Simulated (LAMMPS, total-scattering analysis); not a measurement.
# Bridging oxygens, connectivity and Qⁿ classes of the glass 85 SiO₂ – 6 SnO₂ – 9 BaO from its composition

## What is wanted

The viscosity, thermal expansion and chemical durability of a silicate glass depend on how its tetrahedra are linked. For 85 SiO₂ – 6 SnO₂ – 9 BaO (mol %) we want the number of oxygens that join two SiO₄ tetrahedra, the mean number of such bridges on a tetrahedron, and the spread over the classes Qⁿ, where n is the number of bridging corners. The composition fixes the first two if silicon keeps four oxygen neighbours and every oxygen binds one or two silicons. The spread needs a further assumption.

## The count

Silicon is taken as the only network former, and tin and barium as modifiers. With T silicon atoms there are 4T Si–O bonds. Each oxygen is assumed to be either bridging (two silicons) or non-bridging (one silicon):

N_BO + N_NBO = N_O

2 N_BO + N_NBO = 4T

Elimination of N_BO, and division of the non-bridging corners among the tetrahedra, give

N_NBO = 2 N_O − 4T

n̄ = 4 − N_NBO/T

The data are those of a simulated cell with this composition. The two shares of unusual oxygens come from the simulation and enter only in a later check.

| quantity | symbol | value | unit | origin |
| --- | --- | --- | --- | --- |
| atoms of Si in the cell | N_Si | 175 | – | from the composition of the simulated cell |
| atoms of O in the cell | N_O | 393 | – | from the composition of the simulated cell |
| share of free oxygens | f_0 | 0.80 | % | computed [1] |
| share of oxygens with three formers | f_3 | 0.30 | % | computed [1] |

[1] Computed: LAMMPS, classical molecular dynamics, Morse and Coulomb pair potential with partial charges (Pedone and co-workers, 2006).

With T = N_Si = 175,

N_NBO = 2 × 393 − 4 × 175 = 86

N_BO = 393 − 86 = 307

f_NBO = 100 × 86/393 = 21.9 %

N_NBO/T = 86/175 = 0.491

n̄ = 4 − 0.491 = 3.51

## Two ways to spread the bridges

If each corner bridges independently of the others, with probability p, the classes follow the binomial law, and Q⁴ has the share p⁴:

p = n̄/4 = 3.51/4 = 0.877 (the final half digit is dropped)

Q⁴(random) = 100 × 0.877⁴ = 59.2 %

If non-bridging oxygens avoid sharing a tetrahedron, only Q³ and Q⁴ occur. A share x of Q⁴ then gives n̄ = 3(1 − x) + 4x, so x = n̄ − 3:

Q⁴(two-class) = 100 × (3.51 − 3) = 51.0 %

## Is the network rigid?

An atom with r bonds contributes r/2 stretching constraints and, for r ≥ 2, 2r − 3 angular ones. This makes 7 for silicon and 2 for a bridging oxygen. A non-bridging oxygen has no angle of its own and contributes ½. Per atom of the silicon–oxygen network,

n_c = (7 × 175 + 2 × 307 + 86/2)/(175 + 393) = 3.31

This lies above the rigidity threshold of 3, but the verdict is not secure. The Si–O–Si angle is soft and varies widely in silicate glasses. Bridging oxygens are about half of the network atoms, so dropping their angular constraint lowers n_c by about 0.5 and takes it below the threshold. The constraints of the tin and barium ions are left out as well.

## What the simulation says

The reference is a melt-quench run in LAMMPS: classical molecular dynamics with a fitted Morse and Coulomb pair potential with partial charges (Pedone and co-workers, 2006). It is neither an electronic-structure calculation nor a measurement. Bonds are counted within a cutoff at the first minimum of each pair function.

Oxygens by number of formers bound, simulated glass (computed: LAMMPS, classical molecular dynamics, Morse and Coulomb pair potential with partial charges (Pedone and co-workers, 2006)):

| formers bound | share (%) |
| --- | --- |
| 0 | 0.800 |
| 1 | 20.5 |
| 2 | 78.4 |
| 3 or more | 0.300 |

A few oxygens have no silicon neighbour, and about one in the cell has three. Repeating the elimination with N₀, N₁, N₂ and N₃ oxygens bound to 0, 1, 2 and 3 silicons gives

N₁ + 2 N₀ − N₃ = 2 N_O − 4T

Each free oxygen therefore replaces two non-bridging ones, and each tricluster requires one more. As shares of all oxygens,

f₁′ = 21.9 − 2 × 0.80 + 0.30 = 20.6 %

The simulated classes are these:

Qⁿ classes over all tetrahedra, simulated glass (computed: LAMMPS, classical molecular dynamics, Morse and Coulomb pair potential with partial charges (Pedone and co-workers, 2006)):

| n | share (%) |
| --- | --- |
| 0 | 0 |
| 1 | 0 |
| 2 | 5.00 |
| 3 | 36.2 |
| 4 | 58.8 |

| quantity | model | reference value | unit | model less reference |
| --- | --- | --- | --- | --- |
| share of non-bridging oxygens | 21.9 | 20.5 (a) | % | +1.4 |
| the same with free oxygens and triclusters counted | 20.6 | 20.5 (a) | % | +0.10 |
| mean number of bridges | 3.51 | 3.54 (a) | – | −0.030 |
| share of Q4, random model | 59.2 | 58.8 (a) | % | +0.40 |
| share of Q4, two-class model | 51.0 | 58.8 (a) | % | −7.80 |

(a) Full calculation, as in [1].

The simple count puts the non-bridging share 1.4 points too high, and the free oxygens account for this. The corrected figure agrees with the run within rounding. It is a check of bookkeeping rather than a prediction, since f₀ and f₃ come from the same run; it shows that silicon there has four neighbours on average. The small shortfall in n̄ is the same error expressed per tetrahedron.

For the classes, the error in n̄ has to be separated from the error of the spreading rule. Raising n̄ by 0.03 raises the random Q⁴ share by about 2 points, through its fourth power, and the two-class share by 3 points. At the simulated connectivity the random model would thus lie about 2 points too high and the two-class model about 5 points too low. The near-exact random result owes something to cancellation, although 2 points are only three or four tetrahedra in this cell.

The 5 points missing from the two-class model are the simulated Q² share. With only Q², Q³ and Q⁴ present, in shares q₂, q₃ and q₄, the definition of the mean gives q₄ = n̄ − 3 + q₂, and the two-class model sets q₂ to zero. The run is nearer the random model, as is usual at simulation quench rates, which freeze in the disorder of a hot melt.

## Answer and doubt

About 307 of the 393 oxygens, or 78 %, bridge two silicon tetrahedra, and a tetrahedron has about 3.5 bridges. The simulation bears out this count to a few hundredths of a bridge. The Q⁴ share lies between about 51 and 59 % for the two spreading rules. A laboratory glass, cooled far more slowly, may lie nearer the lower end than the run does, provided it stays homogeneous.

The larger doubt is the role of tin, which the comparison cannot test because both sides treat it as a modifier. Every oxygen beyond two per silicon produces two non-bridging oxygens. In these proportions SnO₂ brings 12 such oxygens for every 9 from BaO, so more than half of the non-bridging oxygens are due to tin. Tin binds oxygen strongly: in the run most tin atoms have five oxygen neighbours, and since free oxygens are rare, most of these neighbours are also bound to silicon. Si–O–Sn links are therefore common. Even if tin were counted as a former with only four neighbours, its oxide would add no non-bridging oxygens, and their number would fall to less than half. The figure of 3.5 therefore counts Si–O–Si links and may understate the mechanical connectivity.

## What would do better

The first step is to sort the oxygens of the simulated structure again with tin counted as a former, and to find how many of them link tin to silicon. Several independent cells and slower quenches would test the Qⁿ spread. On a real sample, silicon-29 NMR can estimate the classes, though Si–O–Sn links may blur their assignment; X-ray absorption at a tin edge gives the tin coordination.

## Range of validity

- **Composition:** the two-species count can hold from two to four oxygens per silicon. Below two, some oxygens must bind three silicons or some silicons must have fewer than four oxygen neighbours; above four, free oxygens are unavoidable. The two-class formula used here requires n̄ between 3 and 4.
- **Temperature and pressure:** the count has no explicit temperature and holds in glass or melt while silicon remains four-coordinated. Heating broadens the classes. At pressures of roughly 10 GPa and above, five- and six-coordinated silicon becomes important, and 4T must be replaced by the actual number of Si–O bonds.
- **Tin valence and doping:** tin reduced to Sn²⁺ brings one oxygen instead of two. Added boron or aluminium must be counted as a former with its own coordination.
- **Size and homogeneity:** the count describes the bulk average. Silica-rich barium silicates tend to separate into two glasses, and tin oxide may crystallise. Each region then needs its own composition and count, and a single Qⁿ distribution no longer describes the material.

Measured cost of a run of the study that this comes from (LAMMPS, dynamics of 20863 steps in all, Ba19Si175Sn12O393, 599 atoms): 45 s on 1 thread of AMD EPYC 9B45 (Zen 5), shared host.
